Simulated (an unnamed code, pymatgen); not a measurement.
## What cell gives these lines?

A single-phase powder gives the lines below with Co Kα (mean) X-rays, λ = 1.79026 Å. Its formula is NaMnBr3.

Simulated with pymatgen: kinematic powder X-ray diffraction, neutral independent atoms without anomalous dispersion, Lorentz-polarisation factor of an unpolarised beam without monochromator; no thermal factor. Listed are lines of intensity 1 or more between 5° and 130°.

```csv
2θ (°),d (Å),I
19.741,5.2218,74.9
34.545,3.0148,86.3
40.101,2.6109,100.0
45.078,2.3352,34.5
58.006,1.8462,67.1
61.897,1.7406,16.6
69.298,1.5744,35.1
72.858,1.5074,22.8
76.351,1.4483,7.3
86.580,1.3054,11.2
89.949,1.2665,10.3
96.699,1.1980,17.5
100.104,1.1676,36.7
103.545,1.1395,8.9
114.237,1.0659,36.4
117.988,1.0444,5.9
125.932,1.0049,25.9
```

**Task.** Index the lines, give the cell and say what the absences tell of the space group.

Take 1/d² = (2 sin θ/λ)² for each line. The values are whole multiples N of one number, 0.036675 Å⁻², so the metric is cubic with N = h² + k² + l².

```
 2θ (°)  1/d² (Å⁻²)   N       hkl  a = d√N (Å)
 19.741     0.03667   1       100       5.2218
 34.545     0.11003   3       111       5.2217
 40.101     0.14670   4       200       5.2217
 45.078     0.18337   5       210       5.2218
 58.006     0.29339   8       220       5.2218
 61.897     0.33007   9  221, 300       5.2218
 69.298     0.40342  11       311       5.2217
 72.858     0.44010  12       222       5.2218
 76.351     0.47677  13       320       5.2218
 86.580     0.58679  16       400       5.2218
 89.949     0.62346  17  410, 322       5.2218
 96.699     0.69681  19       331       5.2218
100.104     0.73349  20       420       5.2218
103.545     0.77017  21       421       5.2218
114.237     0.88019  24       422       5.2218
117.988     0.91686  25  430, 500       5.2218
125.932     0.99021  27  511, 333       5.2218
```

Cell: a = 5.2218 Å; volume 142.4 Å³.

In the true structure no condition holds for general hkl: the lattice is primitive. The space group sets no further condition on zones or rows. Absences alone leave P23, Pm-3, P432, P-43m and Pm-3m; intensities must choose among them.

In the model, 1 formula unit of NaMnBr3 fills the cell, 28.5 Å³ a site, density 3.70 g/cm³.

Structure used (NaMnBr3, Pm-3m (no. 221)):

```csv
site,atom,x,y,z
3c,Br,0,1/2,1/2
1b,Mn,1/2,1/2,1/2
1a,Na,0,0,0
```

The structure is made up (other elements in a known structure type) and was relaxed with DFT (PBEsol) in that symmetry; it need not be stable.

Run times and hardware (NaMnBr3), all on 4 threads of Arm Neoverse N1, shared host:

| program | run | level | atoms | k-mesh | cutoff | wall time |
| --- | --- | --- | --- | --- | --- | --- |
| pymatgen | X-ray powder pattern | – | – | – | – | 2 s |
| unnamed code | cell relaxation | PBEsol, spin-polarised | 5 | 5×5×5 | 420 eV | 13 s |

[Logs are printed without paths, hosts, clocks, repeated set-up lines and the standing remarks that a program may print on its own settings, such as how far it seeks lower states.]

[A formula made up here can match a known compound.]
